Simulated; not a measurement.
# Twisted fluorographene bilayer, 38.21° (56 atoms): taking the cell apart

How much energy holds the two parts of twisted fluorographene bilayer, 38.21° (56 atoms) together, how does it fall off with distance, and how much does it hang on the functional?

Main program and level: unnamed code; Kohn-Sham DFT, revPBE+D4, PAW (set soft_2), plane waves.

**1. The starting structure**

The cell holds 56 atoms: 28 C and 28 F. Cell: a = 6.879 Å, b = 6.879 Å, c = 25.140 Å, α = 90.0°, β = 90.0°, γ = 120.0°. It derives from CF (fluorographene). Fluorographene (a = 2.6 Å) under fluorographene (a = 2.6 Å), bilayer, commensurate cell of 7 unit cells a layer, twist 38.21 deg; facing planes 2.66 Å apart; 16 Å of vacuum; layers as built, displaced by a Gaussian of 0.01 Å. Regions: layer 1, 28 atoms (14 C and 14 F); layer 2, 28 atoms (14 C and 14 F). Vacuum lies along c.

Limits known from the start: The cell is under 6 Å thick along two periodic directions, so every atom has periodic images of itself close by, which move with it and show among its neighbours and in g(r).

**2. Single point at the start**

The forces at the start show how far the geometry lies from a minimum of this functional.

Input file input.yaml:

```yaml
crystal:
  lattice:
    - [6.879, 0.0, 0.0]
    - [-3.4395, 5.95739, 0.0]
    - [0.0, 0.0, 25.14]
  atoms:
    - { symbol: C, position: [0.18952, 0.23929, 0.39234] }
    - { symbol: C, position: [0.23778, 0.04609, 0.37184] }
    - { symbol: F, position: [0.19172, 0.23981, 0.44673] }
    - { symbol: F, position: [0.2379, 0.04594, 0.31784] }
    - { symbol: C, position: [0.33393, 0.66655, 0.39215] }
    - { symbol: C, position: [0.37912, 0.47529, 0.37275] }
    - { symbol: F, position: [0.33103, 0.66584, 0.44744] }
    - { symbol: F, position: [0.38064, 0.47286, 0.31884] }
    - { symbol: C, position: [0.47684, 0.09334, 0.3919] }
    - { symbol: C, position: [0.52534, 0.90683, 0.37323] }
    - { symbol: F, position: [0.47724, 0.09495, 0.44746] }
    - { symbol: F, position: [0.52445, 0.90368, 0.31834] }
    - { symbol: C, position: [0.62081, 0.52669, 0.39209] }
    - { symbol: C, position: [0.66489, 0.33259, 0.37285] }
    - { symbol: F, position: [0.61723, 0.52357, 0.44671] }
    - { symbol: F, position: [0.66687, 0.33503, 0.31809] }
    - { symbol: C, position: [0.76231, 0.95306, 0.39268] }
    - { symbol: C, position: [0.80777, 0.76203, 0.37309] }
    - { symbol: F, position: [0.76362, 0.95333, 0.44724] }
    - { symbol: F, position: [0.80999, 0.76112, 0.31862] }
    - { symbol: C, position: [0.90421, 0.38045, 0.39233] }
    - { symbol: C, position: [0.95106, 0.1889, 0.37301] }
    - { symbol: F, position: [0.90439, 0.38166, 0.44737] }
    - { symbol: F, position: [0.95225, 0.19022, 0.31899] }
    - { symbol: C, position: [0.04728, 0.80907, 0.39243] }
    - { symbol: C, position: [0.09384, 0.61783, 0.3732] }
    - { symbol: F, position: [0.04799, 0.80802, 0.44704] }
    - { symbol: F, position: [0.09559, 0.61727, 0.3179] }
    - { symbol: C, position: [0.19204, 0.75272, 0.627] }
    - { symbol: C, position: [0.23772, 0.99195, 0.60758] }
    - { symbol: F, position: [0.18827, 0.75329, 0.68211] }
    - { symbol: F, position: [0.23541, 0.98756, 0.55307] }
    - { symbol: C, position: [0.0474, 0.03643, 0.6265] }
    - { symbol: C, position: [0.09462, 0.27707, 0.60795] }
    - { symbol: F, position: [0.0478, 0.03743, 0.68219] }
    - { symbol: F, position: [0.09307, 0.27732, 0.55266] }
    - { symbol: C, position: [0.76166, 0.61002, 0.62683] }
    - { symbol: C, position: [0.80899, 0.85138, 0.60748] }
    - { symbol: F, position: [0.76117, 0.6087, 0.68227] }
    - { symbol: F, position: [0.80757, 0.84775, 0.55263] }
    - { symbol: C, position: [0.90455, 0.32468, 0.62694] }
    - { symbol: C, position: [0.95516, 0.5657, 0.60789] }
    - { symbol: F, position: [0.90163, 0.32487, 0.68155] }
    - { symbol: F, position: [0.95286, 0.56063, 0.55289] }
    - { symbol: C, position: [0.61519, 0.89334, 0.62646] }
    - { symbol: C, position: [0.66627, 0.13274, 0.60774] }
    - { symbol: F, position: [0.61737, 0.89401, 0.68194] }
    - { symbol: F, position: [0.66649, 0.13301, 0.5524] }
    - { symbol: C, position: [0.3294, 0.46395, 0.62779] }
    - { symbol: C, position: [0.38445, 0.70552, 0.60675] }
    - { symbol: F, position: [0.33141, 0.4649, 0.68174] }
    - { symbol: F, position: [0.37894, 0.70579, 0.55286] }
    - { symbol: C, position: [0.4728, 0.17928, 0.62711] }
    - { symbol: C, position: [0.51999, 0.41757, 0.60779] }
    - { symbol: F, position: [0.47381, 0.18252, 0.6818] }
    - { symbol: F, position: [0.52294, 0.41981, 0.55349] }
kpoints:
  mp_grid: { grid: [3, 3, 1] }
hamiltonian:
  xc: revpbe
  dispersion: d4
scf:
  occupations: { method: fixed }
output:
  forces: true
```

Command:

```bash
$ dft run input.yaml --threads 4 --pin off --max-ram 8192MiB --backend cpu --events-out ev --progress --plain --runs-dir out
```

Numbers of over 12 decimals in the logs are rounded to 6 here.

What it wrote:

```text
Engine: dft, aarch64-unknown-linux-gnu
Pseudopotentials: kind: paw
Pseudopotential: C, paw, valence charge 4, recommended cutoff 420 eV (normal), C.paw
Pseudopotential: F, paw, valence charge 7, recommended cutoff 420 eV (normal), F.paw
Functional definition: revPBE
  parameter kappa = 1.245
  parameter beta = 0.066725
  exchange = pbe_x(kappa = kappa, mu = beta*pi^2/3)
  correlation = pbe_c(beta = beta)
Crystal: 56 atoms, lattice volume = 1030.259 Å³
Basis set: ecut = 420 eV, 20209 PW (Γ), exchange–correlation on 96×96×360 points (8 copies of the dense FFT grid, shifted against one another)
Bands: 210, of which v1, the nominal top of the filled ones, is band 154 counted from 1 (153 counted from 0)
Symmetry: 1 space group operations
Space group: P1 (ITA 1), of the structure as read, at distance tolerance 1.0e-4 Å
k-points: 5 of 9 (time reversal used)
Non-local potential: C, projectors of the file, l = 0: 2, l = 1: 2, l = 2: 1
Non-local potential: F, projectors of the file, l = 0: 2, l = 1: 2, l = 2: 1
PAW form: soft (Blöchl's): semilocal exchange-correlation on the pseudo side does not see the compensation charge
PAW frozen core: C, regenerated for the run's functional, and the local potential with it (the file was generated under x = pbe(κ = 0.804, μ = 0.219515), c = pbe(β = 0.066725))
PAW frozen core: F, regenerated for the run's functional, and the local potential with it (the file was generated under x = pbe(κ = 0.804, μ = 0.219515), c = pbe(β = 0.066725))
PAW one-centre angular grid: C, 110 points (default); XC on 64 Gauss nodes
PAW one-centre angular grid: F, 110 points (default); XC on 64 Gauss nodes
Initial density: superposition of atomic densities (neutral atoms: chi_scale 0, normalization atom), corrected by the library's trained network
Initial wavefunctions: pseudopotential atomic-orbital guess
Functional: x = revpbe(κ = 1.245, μ = 0.219515), c = pbe(β = 0.066725)
SCF iter   1: F=—  HF=-29709.157153 eV  |F-HF|=—  |Δ(HF+E_count)|=         —  Δρ=7.31e-3  dr2=2.69e-1  ethr=1.77e-3  ⟨swp⟩=6.0  Hψ=3985  notcnv=0  defer=269
preconditioner: auto → Resta (q_TF=auto, 2.231 Å⁻¹)  ε∞=2.2  [insulator: Δε(μ)=3.086 eV  Ē_g=18.206 eV  n_scr=202 (ndim 8)  ℏωp=20.3 eV  f_vac=0.549  ε∞_Penn≈2.2  vacuum switching on, ρ_ref=2.4e-2 e/Å³]
SCF iter   2: F=—  HF=-29709.117767 eV  |F-HF|=—  |Δ(HF+E_count)|=   3.94e-2  Δρ=3.24e-3  dr2=6.23e-2  ethr=8.72e-5  ⟨swp⟩=2.0  Hψ=1730  notcnv=0  defer=270
SCF iter   3: F=—  HF=-29709.119349 eV  |F-HF|=—  |Δ(HF+E_count)|=   1.58e-3  Δρ=1.45e-3  dr2=1.92e-2  ethr=2.02e-5  ⟨swp⟩=3.0  Hψ=1568  notcnv=0  defer=210
automatic band count: iteration 3 solves 198 bands in place of 210: the levels show a gap, and the empty bands left out lie too high to hold charge; the band table lists the bands solved (type scf.n_extra_bands for more)
SCF iter   4: F=—  HF=-29709.117514 eV  |F-HF|=—  |Δ(HF+E_count)|=   1.84e-3  Δρ=3.50e-4  dr2=6.99e-4  ethr=6.24e-6  ⟨swp⟩=3.0  Hψ=1574  notcnv=0  defer=210
SCF iter   5: F=—  HF=-29709.117898 eV  |F-HF|=—  |Δ(HF+E_count)|=   3.84e-4  Δρ=2.09e-4  dr2=3.30e-4  ethr=2.27e-7  ⟨swp⟩=2.0  Hψ=1579  notcnv=0  defer=210
SCF iter   6: F=—  HF=-29709.117844 eV  |F-HF|=—  |Δ(HF+E_count)|=   5.33e-5  Δρ=2.60e-5  dr2=5.93e-6  ethr=1.07e-7  ⟨swp⟩=2.0  Hψ=1376  notcnv=0  defer=206
SCF iter   7: F=—  HF=-29709.117326 eV  |F-HF|=—  |Δ(HF+E_count)|=   5.19e-4  Δρ=1.12e-5  dr2=5.04e-7  ethr=1.93e-9  ⟨swp⟩=3.0  Hψ=1844  notcnv=0  defer=189
SCF iter   8: F=—  HF=-29709.117328 eV  |F-HF|=—  |Δ(HF+E_count)|=   2.71e-6  Δρ=3.56e-6  dr2=1.18e-7  ethr=3.25e-11  ⟨swp⟩=5.0  Hψ=3865  notcnv=0
SCF iter   9: F=-29709.117328 eV  HF=-29709.117328 eV  |F-HF|=3.02e-9  |Δ(HF+E_count)|=   1.03e-8  Δρ=1.25e-6  dr2=1.21e-8  ethr=3.25e-11  ⟨swp⟩=4.0  Hψ=3070  notcnv=0
SCF 1 converged in 9 iterations: F = -29709.117328 eV  dr2 = 1.21e-8
  greatest PAW one-centre occupation: 0.936 electrons in one spin orbital (limit 2), on the F atom at site 51 (counted from 0), in its partial waves of l = 0
SCF converged after 9 iterations
Free energy (F): -29709.117328 eV
Harris-Foulkes:  -29709.117328 eV  (|F-HF|=3.02e-9)
Internal energy: -29709.117328 eV  (E = F + TS)
E sigma→0 (E₀):  -29709.117328 eV
Fermi energy:    -1.737739 eV
--- Per-component energies (eV) ---
  E_band       = -3533.357787
  E_kinetic    = 8292.009259
  E_local      = -288845.871263  (includes V_loc(G=0)·N_el)
  E_nonlocal   = 2759.478979
  E_hartree    = 140387.584720
  E_xc         = -3573.633737
  E_vxc        = -4513.518453  (∫ρ·V_xc dr)
  E_paw        = -8435.151483  (= ΣΔE_a)
  E_vpaw       = -2000.696219  (= ΣTr[D̂ρ^β])
  E_aug_tail   = 0.057918  (compensation charges beyond the density's cutoff)
  E_ewald      = 119720.763393
  E_disp       = -13.561949  (pairwise vdW)
  E_core_change = -0.793166  (= ΣΔE_core)
  E_smearing   = -0.000000  (= −TS)
  E_closure    = -0.000000  (closes the sum)
  Σ components = -29709.117328   (vs F -29709.117328, Δ=0.00e0)
--- Forces (eV/Å), atoms counted from 1 ---
  atom   1  C      0.41962819    -0.37594880    -0.00827334
  atom   2  C     -0.08848551     0.17844975     0.84739094
  atom   3  F      0.00700674    -0.12267163     0.12811420
  atom   4  F     -0.01822876    -0.02156947    -0.39184670
  atom   5  C     -0.41307027     0.08988629     0.62800102
  atom   6  C      0.35046676     0.29281844     0.36977615
  atom   7  F      0.16340879    -0.00806676    -0.52031056
  atom   8  F     -0.13168749     0.07549181    -0.75887936
  atom   9  C     -0.55540532     0.49573413     0.68906043
  atom  10  C      0.07424964    -0.62779535    -0.26438389
  atom  11  F     -0.06770469    -0.05361696    -0.70763103
  atom  12  F      0.02234704     0.09696462     0.03635558
  atom  13  C     -0.47923071    -0.86276627     0.38474493
  atom  14  C      0.36361850     0.32264540    -0.14379275
[...]
atom  55  F      0.04839611    -0.15894845    -0.02400702
  atom  56  F     -0.15304636    -0.08300209    -0.31539150
  max |Σ_I F_I| component: 2.46e-4 eV/Å
```

Run time: 39 s. Hardware: 4 threads of Arm Neoverse V1, shared host; peak memory 3.5 GiB.

Reading the cycles: dr2 is the Hartree energy of the density residual (eV), the measure of convergence; HF is the Harris–Foulkes estimate of the energy, which meets the free energy F at convergence.

The r.m.s. force at the start is 0.37 eV/Å.

**3. Relaxation**

The atoms are relaxed in the fixed cell, aiming at the force tolerance of the input.

Input file input.yaml:

```yaml
crystal:
  lattice:
    - [6.879, 0.0, 0.0]
    - [-3.4395, 5.95739, 0.0]
    - [0.0, 0.0, 25.14]
  atoms:
    [... the 56 atom lines of step 2 ...]
kpoints:
  mp_grid: { grid: [3, 3, 1] }
hamiltonian:
  xc: revpbe
  dispersion: d4
scf:
  occupations: { method: fixed }
output:
  forces: true
relax:
  f_tol: 0.05
  max_steps: 120
```

What it wrote:

```text
[...]
Crystal: 56 atoms, lattice volume = 1030.259 Å³
Basis set: ecut = 420 eV, 20209 PW (Γ), exchange–correlation on 96×96×360 points (8 copies of the dense FFT grid, shifted against one another)
Bands: 210, of which v1, the nominal top of the filled ones, is band 154 counted from 1 (153 counted from 0)
Symmetry: 1 space group operations
[...]
k-points: 5 of 9 (time reversal used)
[...]
SCF iter   1: F=—  HF=-29709.157146 eV  |F-HF|=—  |Δ(HF+E_count)|=         —  Δρ=7.31e-3  dr2=2.69e-1  ethr=1.77e-3  ⟨swp⟩=6.0  Hψ=3985  notcnv=0  defer=269
[...]
SCF iter   6: F=-29709.117325 eV  HF=-29709.117316 eV  |F-HF|=8.90e-6  |Δ(HF+E_count)|=   4.46e-5  Δρ=2.69e-5  dr2=6.03e-6  ethr=2.03e-8  ⟨swp⟩=3.0  Hψ=3742  notcnv=0
SCF 1 converged in 6 iterations: F = -29709.117325 eV  dr2 = 6.03e-6
[...]
relax step   1: F+E_penalty+E_count = -29709.11732539 eV  Δ(F+E_penalty+E_count) = +0.000e0 eV  max|allowed force component| = 1.143e0 eV/Å  Δτ_max = 0.0000 Å  (6 SCF iters, dr2 threshold 6.25e-5 eV, accepted)
[...]
relax step   2: F+E_penalty+E_count = -29709.31654239 eV  Δ(F+E_penalty+E_count) = -1.992e-1 eV  max|allowed force component| = 5.449e-1 eV/Å  Δτ_max = 0.0755 Å  (6 SCF iters, dr2 threshold 8.16e-5 eV, accepted)
[...]
relax step   3: F+E_penalty+E_count = -29709.37130621 eV  Δ(F+E_penalty+E_count) = -5.476e-2 eV  max|allowed force component| = 7.989e-3 eV/Å  Δτ_max = 0.0320 Å  (6 SCF iters, dr2 threshold 1.86e-5 eV, accepted)
[...]
relax step   4: F+E_penalty+E_count = -29709.37130696 eV  Δ(F+E_penalty+E_count) = -7.565e-7 eV  max|allowed force component| = 8.548e-3 eV/Å  Δτ_max = 0.0000 Å  (4 SCF iters, accepted)
SCF converged after 4 iterations
Free energy (F): -29709.371307 eV
[...]
Internal energy: -29709.371307 eV  (E = F + TS)
E sigma→0 (E₀):  -29709.371307 eV
Fermi energy:    -1.805989 eV
[...]
--- Forces (eV/Å), atoms counted from 1 ---
  atom   1  C      0.00407159     0.00034038    -0.00546426
  atom   2  C     -0.00331861    -0.00497206    -0.00130834
  atom   3  F      0.00080614     0.00073919     0.00443742
  atom   4  F     -0.00010358     0.00125192    -0.00084831
  atom   5  C      0.00014283     0.00004454    -0.00395914
  atom   6  C      0.00100281     0.00034531    -0.00389129
  atom   7  F      0.00168912     0.00168378     0.00201108
  atom   8  F     -0.00117393     0.00052246    -0.00131573
  atom   9  C     -0.00153894    -0.00005579    -0.00056172
  atom  10  C      0.00043389    -0.00399576    -0.00854920
  atom  11  F     -0.00217503     0.00106517     0.00367582
  atom  12  F      0.00087793     0.00062752     0.00083710
  atom  13  C      0.00394849    -0.00271715    -0.00235539
  atom  14  C     -0.00013607    -0.00181092    -0.00565512
[...]
atom  55  F      0.00086873     0.00006426    -0.00031671
  atom  56  F     -0.00193768     0.00071863    -0.00521652
  max |Σ_I F_I| component: 6.41e-5 eV/Å
--- Relaxed structure (4 steps of the walk, 4 accepted, 0 SCFs on fresh bases) ---
  F+E_penalty+E_count = -29709.37130696 eV   max|allowed force component| = 8.548e-3 eV/Å
  atoms:
    - { symbol: C, position: [0.190276, 0.237820, 0.389486] }
    - { symbol: C, position: [0.237913, 0.047366, 0.369901] }
    - { symbol: F, position: [0.190440, 0.237784, 0.444128] }
    - { symbol: F, position: [0.237911, 0.047272, 0.315237] }
[...]
- { symbol: F, position: [0.522585, 0.418848, 0.555889] }
```

It took 97 s on 4 threads; peak memory 3.5 GiB; 6.4 min of CPU time.

The relaxation converged after 4 steps, 0.254 eV below its start, with a largest force component of 0.0085 eV/Å.

[end of part 1 of 3]

[Logs are printed without paths, hosts, clocks, repeated set-up lines and the standing remarks that a program may print on its own settings, such as how far it seeks lower states.]

[Hosts, paths, dates, database ids (printed as entryN), source tags and the programs' standing remarks are cut or masked in the printed files.]
